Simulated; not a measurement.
## Simulated STM of Pt(110)-(1x3)-I, longbridge site: cost of one run

Plane-wave DFT, PBE, built-in PAW; Tersoff-Hamann images. The cell holds 16 atoms.

Input file input.yaml:

```yaml
crystal:
  lattice:
    - [11.76, 0.0, 0.0]
    - [0.0, 2.7718585823, 0.0]
    - [0.0, 0.0, 24.5495586338]
  atoms:
    - { symbol: Pt, position: [1.7e-09, 0.0, 0.346238404] }
    - { symbol: Pt, position: [0.3333333317, 0.0, 0.346238404] }
    - { symbol: Pt, position: [0.6666666667, 0.0, 0.346238404] }
[... 7 atom lines left out ...]
    - { symbol: Pt, position: [0.4945871756, 0.5, 0.5256553312] }
    - { symbol: Pt, position: [0.8387461577, 0.5, 0.5256553312] }
    - { symbol: Pt, position: [0.007508833, 0.0, 0.5786107504] }
    - { symbol: Pt, position: [0.3258245003, 0.0, 0.5786107504] }
    - { symbol: Pt, position: [0.6666666667, 0.0, 0.5712452729] }
    - { symbol: I, position: [0.1666666667, 0.0, 0.6577226796] }
kpoints:
  mp_grid: { grid: [6, 22, 1] }
hamiltonian:
  xc: pbe
scf:
  occupations: { method: tetrahedron_uncorrected }
  convergence: { dr2_threshold: 1.0e-09 }
  n_extra_bands: 31
efield:
  axis: 3
  dipole_correction: true
  ramp_position: 0.97
  ramp_width: 0.06
output:
  band_densities: [{ e_range: [-0.5, 0] }, { e_range: [0, 0.5] }]
  write_potential: true
  write_density: true
  volumetric_format: npy
```

Command:

```sh
$ dft run input.yaml --threads 4 --pin off --max-ram 12288MiB --backend cpu --events-out ev --progress --plain --runs-dir out
```

The cutoff in use is 420 eV. For reference, a run of the same kind (16 atoms, 8 k-points, 175 bands and 15,685 plane waves; 15 SCF cycles) took 53 s and 3.1 GiB on the same hardware.

**Question.** How long does this run take on 4 threads of Arm Neoverse V1, shared host, and how much memory does it need?

A cutoff of 420 eV is a sphere of radius 10.5 Å⁻¹, so a cell of 800 Å³ holds about V·G³/6π² = 15,639 plane waves. At two electrons a band, the 287 electrons need 144 bands, and 31 more are carried. Symmetry cuts the 6×22×1 mesh from 132 to 48 points. The run has 48 k-points, 175 bands and 15,685 plane waves. Taking the work of a cycle as k-points × spins × bands × plane waves, that is 6 times the reference, or 5.3 min at the reference's 15 cycles. The run needed 40 SCF cycles, which makes it about 14 min. One copy of the wavefunctions takes 2 GiB at 16 bytes a coefficient, against 0.33 GiB in the reference; grids, projectors and work arrays come on top. Measured: about 11 min, with a peak of 7.3 GiB. The run was quicker than this simple count says.

[Logs are printed without paths, hosts, clocks, repeated set-up lines and the standing remarks that a program may print on its own settings, such as how far it seeks lower states.]

[Hosts, paths, dates, database ids (printed as entryN), source tags and the programs' standing remarks are cut or masked in the printed files.]
